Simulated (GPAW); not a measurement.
# CrGe2N4 monolayer in an electric field

Wanted: the out-of-plane polarisability of CrGe2N4 monolayer.

Method: GPAW, PAW setups; layer in a repeated cell with vacuum, relaxation of atoms and in-plane cell, in the first sound run; inputs show where later runs differ, in GPAW 26.7.0.

Most raw output is cut from this account.

### 1. Starting point

The cell holds 7 atoms: 4 N, 2 Ge and 1 Cr. Its edges and angles: a = 3.020 Å, b = 3.020 Å, c = 22.855 Å, α = 90.0°, β = 90.0°, γ = 120.0°. Vacuum lies along c.

### 2. Relaxation

The atoms are relaxed first, since the surface dipole, and with it the work function, follows the positions of the outer layers.

run.py

```python
import json
import numpy as np
from ase import Atoms
from ase.filters import FrechetCellFilter
from ase.optimize import BFGS
from gpaw import GPAW, PW

slab = Atoms(
    ['N', 'Ge', 'N', 'Cr', 'N', 'Ge', 'N'],
    positions=[
        [0.00000, 0.00000, 8.00000],
        [-0.00000, 1.74360, 8.58776],
        [-0.00000, 1.74360, 10.42776],
        [0.00000, 0.00000, 11.42776],
        [-0.00000, 1.74360, 12.42776],
        [-0.00000, 1.74360, 14.26776],
        [0.00000, 0.00000, 14.85553]],
    cell=[[3.02, 0.0, 0.0], [-1.51, 2.6154, 0.0], [0.0, 0.0, 22.8555]],
    pbc=[True, True, True])

slab.calc = GPAW(mode=PW(600), xc='PBE', kpts={'size': (12, 12, 1), 'gamma': True},
                 occupations={'name': 'fermi-dirac', 'width': 0.05}, nbands='200%',
                 convergence={'density': 1e-05}, maxiter=200,
                 symmetry={'tolerance': 1e-3}, txt='slab.txt')
result = {}
# The in-plane cell is free; stress needs a cell that repeats along all three vectors
path = []
opt = BFGS(FrechetCellFilter(slab, mask=[1, 1, 0, 0, 0, 1]), maxstep=0.2)
opt.attach(lambda: path.append((slab.get_potential_energy(), slab.positions.tolist(), slab.get_forces().tolist())))
result['relaxed'] = bool(opt.run(fmax=0.02, steps=45))
result['path'] = path
result['cell'] = slab.cell.tolist()
print('in-plane lattice', slab.cell.cellpar().round(4)[[0, 1, 5]])
energy = slab.get_potential_energy()
fermi = slab.calc.get_fermi_level()
v = slab.calc.get_electrostatic_potential().mean((0, 1)) - fermi
n = slab.calc.get_pseudo_density().mean((0, 1))
L = slab.cell[2, 2]
z = np.arange(len(v)) * L / len(v)
low, high = slab.positions[:, 2].min(), slab.positions[:, 2].max()
below, above = np.interp([low - 5.8, high + 5.8], z, v)
slopes = [np.interp(x, z, np.gradient(v, z)) for x in (low - 5.8, high + 5.8)]
eps = np.array([[slab.calc.get_eigenvalues(k, s) for k in range(len(slab.calc.get_ibz_k_points()))]
                for s in range(slab.calc.get_number_of_spins())]) - fermi
top, bottom = eps[eps < 0].max(), eps[eps > 0].min()
dipole = slab.get_dipole_moment()[2]
print(f'energy {energy:.4f} eV, Fermi level {fermi:.4f} eV, dipole {dipole:.5f} e A')
print(f'potential 5.8 A off the faces, from the Fermi level: lower {below:.4f} eV, upper {above:.4f} eV')
print(f'slope of the potential there: lower {slopes[0]:.5f}, upper {slopes[1]:.5f} eV/A')
print(f'nearest levels on the mesh: {top:.4f} and {bottom:.4f} eV')
print('magnetic moment', round(slab.get_magnetic_moment(), 3))
result.update(energy=energy, fermi=fermi, dipole=dipole, below=below, above=above, slopes=slopes, edges=[top, bottom],
              z=z.tolist(), v=v.tolist(), n=n.tolist(), positions=slab.positions.tolist(),
              forces=slab.get_forces(apply_constraint=False).tolist(), moments=slab.get_magnetic_moments().tolist())
json.dump(result, open('result.json', 'w'))
```

Run with:

```
$ OMP_NUM_THREADS=1 OPENBLAS_NUM_THREADS=1 python run.py
```

Run time: 27 min. Hardware: 1 thread of Intel Xeon Platinum 8259CL at 2.50GHz (Skylake/Cascade Lake), shared host; peak memory 0.74 GiB.

This run has no spin polarisation, although Cr can carry a moment.

Numbers from this step:

```
dipole along the normal                    : 0.001960 e·Å
levels nearest the Fermi level on the mesh : -0.1699, 0.1258 eV from the Fermi level
```

The electrostatic potential energy of an electron (without an applied field's), less the Fermi level, planar mean oscillates, so the rows of the table below give means over windows of 1.19 Å about each position, cut where the curve ends. Its maxima inside the range that stand out by 2 % of the span (Å: eV): 9.6: 0.446, 10.8: -6.85, 12.1: -6.85, 13.3: 0.444. Its minima: 8.4: -24.0, 10.3: -12.3, 11.4: -17.9, 12.5: -12.3, 14.5: -24.0.

Electrostatic potential energy of an electron (without an applied field's), less the Fermi level, planar mean against z; means over each step:

```csv
z (Å),"electrostatic potential energy of an electron (without an applied field's), less the Fermi level, planar mean (eV)"
0.59,5.89
1.78,5.89
2.97,5.89
4.17,5.88
5.35,5.86
6.54,4.57
7.73,-14.8
8.93,-10.8
10.12,-5.96
11.30,-13.1
12.49,-7.61
13.69,-6.08
14.88,-19.0
16.06,2.85
17.25,5.82
18.44,5.88
19.63,5.88
20.82,5.88
22.01,5.89
```

The pseudo valence density, planar mean oscillates, so the rows of the table below give means over windows of 1 Å about each position, cut where the curve ends. Its maxima inside the range that stand out by 2 % of the span (Å: e/Å³): 7.8: 0.905, 8.8: 0.325, 10.5: 0.749, 11.5: 0.613, 12.4: 0.749, 14.1: 0.325, 15.1: 0.905. Its minima: 8.5: 0.132, 9.3: 0.221, 11.0: 0.528, 11.9: 0.528, 13.5: 0.221, 14.4: 0.132.

Table of pseudo valence density, planar mean by z; means over each step:

z (Å), pseudo valence density, planar mean (e/Å³) and a bar:
```
        4      0.000 
        5      0.000 
        6      0.012 #
        7      0.291 #############
        8      0.628 ###########################
        9      0.255 ###########
       10      0.542 #######################
       11      0.604 ##########################
       12      0.623 ###########################
       13      0.468 ####################
       14      0.250 ###########
       15      0.694 ##############################
       16      0.201 #########
       17      0.007 
       18      0.000 
       19      0.000
```

The relaxation lowered the energy of the cell by 0.604 eV (energies extrapolated to zero smearing; the optimiser's log prints free energies). The largest force left on a free atom is 0.012 eV/Å.

### 3. The slab's potential

With the geometry fixed, the planar mean of the potential gives the vacuum level on each side.

This step: GPAW, PAW setups; slab in vacuum (GPAW 26.7.0).

The cell differs from the one that the last finished run ended in (c 22.855 → 23.475 Å).

Changes to run.py since step 2:

```diff
@@ -3,4 +3,2 @@
 from ase import Atoms
-from ase.filters import FrechetCellFilter
-from ase.optimize import BFGS
 from gpaw import GPAW, PW
@@ -10,25 +8,18 @@
     positions=[
-        [0.00000, 0.00000, 8.00000],
-        [-0.00000, 1.74360, 8.58776],
-        [-0.00000, 1.74360, 10.42776],
-        [0.00000, 0.00000, 11.42776],
-        [-0.00000, 1.74360, 12.42776],
-        [-0.00000, 1.74360, 14.26776],
-        [0.00000, 0.00000, 14.85553]],
-    cell=[[3.02, 0.0, 0.0], [-1.51, 2.6154, 0.0], [0.0, 0.0, 22.8555]],
-    pbc=[True, True, True])
+        [-0.00000, 0.00000, 8.00000],
+        [-0.00000, 1.69131, 8.70904],
+        [-0.00000, 1.69131, 10.60282],
+        [-0.00000, -0.00000, 11.73759],
+        [-0.00000, 1.69131, 12.87236],
+        [-0.00000, 1.69131, 14.76615],
+        [-0.00000, 0.00000, 15.47519]],
+    cell=[[2.92943, -0.0, 0.0], [-1.46471, 2.53696, 0.0], [0.0, 0.0, 23.4752]],
+    pbc=[True, True, False])
 
-slab.calc = GPAW(mode=PW(600), xc='PBE', kpts={'size': (12, 12, 1), 'gamma': True},
+slab.calc = GPAW(mode=PW(500), xc='PBE', kpts={'size': (12, 12, 1), 'gamma': True},
                  occupations={'name': 'fermi-dirac', 'width': 0.05}, nbands='200%',
                  convergence={'density': 1e-05}, maxiter=200,
+                 poissonsolver={'dipolelayer': 'xy'},
                  symmetry={'tolerance': 1e-3}, txt='slab.txt')
 result = {}
-# The in-plane cell is free; stress needs a cell that repeats along all three vectors
-path = []
-opt = BFGS(FrechetCellFilter(slab, mask=[1, 1, 0, 0, 0, 1]), maxstep=0.2)
-opt.attach(lambda: path.append((slab.get_potential_energy(), slab.positions.tolist(), slab.get_forces().tolist())))
-result['relaxed'] = bool(opt.run(fmax=0.02, steps=45))
-result['path'] = path
-result['cell'] = slab.cell.tolist()
-print('in-plane lattice', slab.cell.cellpar().round(4)[[0, 1, 5]])
 energy = slab.get_potential_energy()
```

The job ended after 95 s (1 thread; peak memory 0.25 GiB).

This step gave:

| Property | Result |
| --- | --- |
| dipole along the normal | 0.001355 e·Å |
| levels nearest the Fermi level on the mesh | -0.1734, 0.1269 eV from the Fermi level |
| upper work function | 5.861 eV |
| lower work function | 5.855 eV |

The electrostatic potential energy of an electron (without an applied field's), less the Fermi level, planar mean oscillates, so the rows of the table below give means over windows of 1.13 Å about each position, cut where the curve ends. Its maxima inside the range that stand out by 2 % of the span (Å: eV): 10.0: 0.401, 11.1: -6.96, 12.4: -6.95, 13.5: 0.405. Its minima: 8.6: -23.9, 10.6: -12.4, 11.7: -17.9, 12.9: -12.4, 14.8: -23.9.

Table of electrostatic potential energy of an electron (without an applied field's), less the Fermi level, planar mean by z; means over each step:

z (Å), electrostatic potential energy of an electron (without an applied field's), less the Fermi level, planar mean (eV) and a bar from the least value:
```
     0.56        5.9 ##############################
     1.69        5.9 ##############################
     2.82        5.9 ##############################
     3.95        5.9 ##############################
     5.08        5.8 ##############################
     6.21        5.7 ##############################
     7.34       -0.5 #######################
     8.47      -20.5 
     9.60       -4.0 ###################
    10.73       -8.3 ##############
    11.86      -13.3 ########
    12.99       -6.5 ################
    14.12       -8.4 ##############
    15.25      -18.3 ##
    16.38        3.1 ###########################
    17.52        5.8 ##############################
    18.64        5.9 ##############################
    19.77        5.9 ##############################
    20.90        5.9 ##############################
    22.04        5.9 ##############################
    23.16        5.9 ##############################
```

The pseudo valence density, planar mean oscillates, so the rows of the table below give means over windows of 1 Å about each position, cut where the curve ends. Its maxima inside the range that stand out by 2 % of the span (Å: e/Å³): 8.1: 0.895, 9.2: 0.325, 10.7: 0.752, 11.6: 0.611, 12.8: 0.752, 14.3: 0.325, 15.4: 0.895. Its minima: 8.8: 0.147, 9.6: 0.224, 11.3: 0.532, 12.2: 0.532, 13.9: 0.224, 14.6: 0.147.

Pseudo valence density, planar mean against z; means over each step:

| z (Å) | pseudo valence density, planar mean (e/Å³) |
| --- | --- |
| 4 | 7.3e-6 |
| 5 | 1.5e-4 |
| 6 | 0.00406 |
| 7 | 0.120 |
| 8 | 0.718 |
| 9 | 0.271 |
| 10 | 0.388 |
| 11 | 0.645 |
| 12 | 0.586 |
| 13 | 0.609 |
| 14 | 0.269 |
| 15 | 0.530 |
| 16 | 0.415 |
| 17 | 0.0205 |
| 18 | 6.9e-4 |
| 19 | 2.8e-5 |

Force by atom:

| atom | x (eV/Å) | y (eV/Å) | z (eV/Å) | size |
| --- | --- | --- | --- | --- |
| N1 | 0.0000 | 0.0000 | -0.0102 | 0.0102 |
| Ge2 | 0.0000 | 0.0000 | 0.0581 | 0.0581 |
| N3 | 0.0000 | 0.0000 | -0.0484 | 0.0484 |
| Cr4 | 0.0000 | 0.0000 | 0.0000 | 0.0000 |
| N5 | 0.0000 | 0.0000 | 0.0484 | 0.0484 |
| Ge6 | 0.0000 | 0.0000 | -0.0581 | 0.0581 |
| N7 | 0.0000 | 0.0000 | 0.0102 | 0.0102 |

The potential is flat to 9.8e-4 eV/Å where it is read, so the vacuum is wide enough.

### 4. Field on

A uniform field along the normal polarises the slab; the atoms stay fixed, so this is the electronic response alone.

Changes to run.py since step 3:

```diff
@@ -4,2 +4,3 @@
 from gpaw import GPAW, PW
+from gpaw.external import ConstantElectricField
 
@@ -22,2 +23,3 @@
                  poissonsolver={'dipolelayer': 'xy'},
+                 external=ConstantElectricField(-0.2, [0, 0, 1]),
                  symmetry={'tolerance': 1e-3}, txt='slab.txt')
```

Run time: 7 min. Hardware: 1 thread; peak memory 0.53 GiB.

This step gave:

```yaml
dipole_along_the_normal: -0.06916 e·Å
levels_nearest_the_fermi_level_on_the_mesh: -0.1732, 0.1267 eV from the Fermi level
potential_below_the_slab_the_applied_field_s_own_ramp_left_out: 5.017 eV from the Fermi level
potential_above_the_slab_the_applied_field_s_own_ramp_left_out: 6.701 eV from the Fermi level
```

The electrostatic potential energy of an electron (without an applied field's), less the Fermi level, planar mean oscillates, so the rows of the table below give means over windows of 1.13 Å about each position, cut where the curve ends. Its maxima inside the range that stand out by 2 % of the span (Å: eV): 10.0: 0.0695, 11.1: -7.08, 12.5: -6.82, 13.6: 0.751. Its minima: 8.6: -24.4, 10.6: -12.6, 11.7: -17.9, 12.9: -12.2, 14.8: -23.3.

Electrostatic potential energy of an electron (without an applied field's), less the Fermi level, planar mean against z; means over each step:

z (Å), electrostatic potential energy of an electron (without an applied field's), less the Fermi level, planar mean (eV) and a bar from the least value:
```
     0.56        5.2 ############################
     1.69        5.0 ############################
     2.82        5.0 ############################
     3.95        5.0 ############################
     5.08        5.0 ############################
     6.21        4.9 ############################
     7.34       -1.2 #####################
     8.47      -21.1 
     9.60       -4.4 ##################
    10.73       -8.5 ##############
    11.86      -13.3 ########
    12.99       -6.3 ################
    14.12       -7.9 ##############
    15.25      -17.7 ####
    16.38        3.8 ###########################
    17.52        6.6 ##############################
    18.64        6.7 ##############################
    19.77        6.7 ##############################
    20.90        6.7 ##############################
    22.04        6.7 ##############################
    23.16        6.6 ##############################
```

Force by atom:

```csv
atom,x (eV/Å),y (eV/Å),z (eV/Å),size
N1,0.000,0.000,0.041,0.041
Ge2,0.000,0.000,-0.032,0.032
N3,-0.001,0.000,-0.016,0.016
Cr4,0.000,0.000,0.011,0.011
N5,-0.001,0.000,0.082,0.082
Ge6,0.000,0.000,-0.148,0.148
N7,0.000,0.000,0.063,0.063
```

The dipole is now -0.0692 e Å, against 0.0014 in the run without a field.

### 5. In a field

Changes to run.py since step 4:

```diff
@@ -23,3 +23,3 @@
                  poissonsolver={'dipolelayer': 'xy'},
-                 external=ConstantElectricField(-0.2, [0, 0, 1]),
+                 external=ConstantElectricField(-0.1, [0, 0, 1]),
                  symmetry={'tolerance': 1e-3}, txt='slab.txt')
```

The job ended after 6.1 min (1 thread; peak memory 0.53 GiB).

Numbers from this step:

```yaml
dipole_along_the_normal: -0.03458 e·Å
levels_nearest_the_fermi_level_on_the_mesh: -0.1733, 0.1269 eV from the Fermi level
potential_below_the_slab_the_applied_field_s_own_ramp_left_out: 5.437 eV from the Fermi level
potential_above_the_slab_the_applied_field_s_own_ramp_left_out: 6.279 eV from the Fermi level
```

The electrostatic potential energy of an electron (without an applied field's), less the Fermi level, planar mean oscillates, so the rows of the table below give means over windows of 1.22 Å about each position, cut where the curve ends. Its maxima inside the range that stand out by 2 % of the span (Å: eV): 10.0: 0.236, 11.1: -7.02, 12.4: -6.89, 13.6: 0.576. Its minima: 8.6: -24.2, 10.6: -12.5, 11.7: -17.9, 12.9: -12.3, 14.8: -23.6.

Electrostatic potential energy of an electron (without an applied field's), less the Fermi level, planar mean against z; means over each step:

z (Å), electrostatic potential energy of an electron (without an applied field's), less the Fermi level, planar mean (eV) and a bar from the least value:
```
     0.61        5.5 #############################
     1.83        5.4 #############################
     3.05        5.4 #############################
     4.27        5.4 #############################
     5.49        5.4 #############################
     6.71        4.6 ############################
     7.93      -12.8 ######
     9.15      -12.7 ######
    10.37       -5.7 ###############
    11.59      -12.9 ######
    12.81       -7.4 #############
    14.03       -6.6 ##############
    15.25      -17.7 
    16.47        4.0 ###########################
    17.69        6.2 ##############################
    18.91        6.3 ##############################
    20.13        6.3 ##############################
    21.35        6.3 ##############################
    22.57        6.3 ##############################
```

Force by atom:

| atom | x (eV/Å) | y (eV/Å) | z (eV/Å) | size |
| --- | --- | --- | --- | --- |
| N1 | 0.000 | 0.000 | 0.016 | 0.016 |
| Ge2 | 0.000 | 0.000 | 0.013 | 0.013 |
| N3 | -0.001 | 0.000 | -0.033 | 0.033 |
| Cr4 | 0.000 | 0.000 | 0.006 | 0.006 |
| N5 | -0.001 | 0.000 | 0.065 | 0.065 |
| Ge6 | 0.000 | 0.000 | -0.103 | 0.103 |
| N7 | 0.000 | 0.000 | 0.037 | 0.037 |

The dipole is now -0.0346 e Å, against 0.0014 in the run without a field.

### 6. In a field

Changes to run.py since step 5:

```diff
@@ -23,3 +23,3 @@
                  poissonsolver={'dipolelayer': 'xy'},
-                 external=ConstantElectricField(-0.1, [0, 0, 1]),
+                 external=ConstantElectricField(-0.05, [0, 0, 1]),
                  symmetry={'tolerance': 1e-3}, txt='slab.txt')
```

The job ended after 6.5 min (1 thread; peak memory 0.53 GiB).

### 7. Field on

Changes to run.py since step 6:

```diff
@@ -23,3 +23,3 @@
                  poissonsolver={'dipolelayer': 'xy'},
-                 external=ConstantElectricField(-0.05, [0, 0, 1]),
+                 external=ConstantElectricField(0.05, [0, 0, 1]),
                  symmetry={'tolerance': 1e-3}, txt='slab.txt')
```

Elapsed: 6.2 min, on 1 thread; peak memory 0.53 GiB.

The electrostatic potential energy of an electron (without an applied field's), less the Fermi level, planar mean oscillates, so the rows of the table below give means over windows of 1.22 Å about each position, cut where the curve ends. Its maxima inside the range that stand out by 2 % of the span (Å: eV): 9.9: 0.489, 11.1: -6.92, 12.4: -6.99, 13.5: 0.319. Its minima: 8.6: -23.8, 10.6: -12.4, 11.7: -17.9, 12.9: -12.5, 14.8: -24.0.

The electrostatic potential energy of an electron (without an applied field's), less the Fermi level, planar mean by z; means over each step:

```csv
z (Å),"electrostatic potential energy of an electron (without an applied field's), less the Fermi level, planar mean (eV)"
0.61,6.04
1.83,6.07
3.05,6.07
4.27,6.06
5.49,6.05
6.71,5.23
7.93,-12.3
9.15,-12.4
10.37,-5.55
11.59,-12.9
12.81,-7.59
14.03,-6.90
15.25,-18.2
16.47,3.39
17.69,5.60
18.91,5.64
20.13,5.65
21.35,5.65
22.57,5.65
```

### 8. Field on

Changes to run.py since step 7:

```diff
@@ -23,3 +23,3 @@
                  poissonsolver={'dipolelayer': 'xy'},
-                 external=ConstantElectricField(0.05, [0, 0, 1]),
+                 external=ConstantElectricField(0.1, [0, 0, 1]),
                  symmetry={'tolerance': 1e-3}, txt='slab.txt')
```

Run time: 6.3 min. Hardware: 1 thread; peak memory 0.53 GiB.

The electrostatic potential energy of an electron (without an applied field's), less the Fermi level, planar mean oscillates, so the rows of the table below give means over windows of 1.22 Å about each position, cut where the curve ends. Its maxima inside the range that stand out by 2 % of the span (Å: eV): 9.9: 0.576, 11.1: -6.89, 12.4: -7.02, 13.5: 0.236. Its minima: 8.6: -23.6, 10.6: -12.3, 11.7: -17.9, 12.9: -12.5, 14.8: -24.2.

The electrostatic potential energy of an electron (without an applied field's), less the Fermi level, planar mean by z; means over each step:

| z (Å) | electrostatic potential energy of an electron (without an applied field's), less the Fermi level, planar mean (eV) |
| --- | --- |
| 0.61 | 6.21 |
| 1.83 | 6.28 |
| 3.05 | 6.28 |
| 4.27 | 6.28 |
| 5.49 | 6.26 |
| 6.71 | 5.44 |
| 7.93 | -12.1 |
| 9.15 | -12.3 |
| 10.37 | -5.48 |
| 11.59 | -12.9 |
| 12.81 | -7.64 |
| 14.03 | -7.01 |
| 15.25 | -18.4 |
| 16.47 | 3.19 |
| 17.69 | 5.39 |
| 18.91 | 5.43 |
| 20.13 | 5.44 |
| 21.35 | 5.44 |
| 22.57 | 5.44 |

The dipole is now 0.0346 e Å, against 0.0014 in the run without a field.

[end of part 1 of 2]

[Logs are printed without paths, hosts, clocks, repeated set-up lines and the standing remarks that a program may print on its own settings, such as how far it seeks lower states.]

[Hosts, paths, dates, database ids (printed as entryN), source tags and the programs' standing remarks are cut or masked in the printed files.]
